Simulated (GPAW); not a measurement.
Records of electronic-structure calculations.

```json
{"subject": "2H-WOS monolayer: work function by functional and basis", "lattice_ang": [[2.9902, 0.0, 0.0], [-1.4951, 2.5895, 0.0], [0.0, 0.0, 16.8127]], "atoms": [["S", 0.3333, 0.6667, 0.4164], ["W", 0.0, 1.0, 0.514], ["O", 0.3333, 0.6667, 0.5836]], "method": "GPAW, PAW setups; slab in vacuum (and 2 further levels or steps)", "program": "GPAW 26.7.0", "settings_of_one_run": "mode pw, cutoff 500 eV, PBE, k mesh (12, 12), fermi-dirac smearing, smearing width 0.05 eV, nbands 160, dipole on, probe 4.8 Å, vac 7 Å", "cost": "10 runs, 11 min in all on 1 thread of Arm Neoverse V1, shared host (the runs of this entry)", "notes": "The levels nearest the Fermi level on the mesh lie 1.66 eV apart, so the slab is gapped there: the smearing puts the Fermi level inside the gap, and from either face the ionisation energy is the work function plus 0.82 eV. Both are Kohn-Sham levels on the mesh, and semilocal gaps are too small, so the affinity tends to come out too large and the ionisation energy too small. Work functions of a gapped slab move with the place of the Fermi level in the gap; over the runs without a planted fault the highest filled level on the mesh lies 6.37 (revPBE) to 7.06 eV (vdW-DF2) under the upper vacuum level. The relaxation of atoms and cell ran in a fully periodic cell without the dipole layer, so the atoms of this polar layer felt a small spurious field. The layer’s cell and atoms come from the relaxation; spin-orbit coupling and temperature are left out.", "results": {"work_function_upper_and_lower_face_fermi_level_placed_in_the_gap_by_the_smearing": "5.686 and 4.016 eV", "ionisation_energy_from_the_upper_face_highest_filled_level_on_the_mesh": "6.50 eV", "electron_affinity_from_the_upper_face_lowest_empty_kohn_sham_level_on_the_mesh": "4.84 eV", "dipole_along_the_normal": "-0.0713 e Å"}}
```

[Logs are printed without paths, hosts, clocks, repeated set-up lines and the standing remarks that a program may print on its own settings, such as how far it seeks lower states.]

[Hosts, paths, dates, database ids (printed as entryN), source tags and the programs' standing remarks are cut or masked in the printed files.]
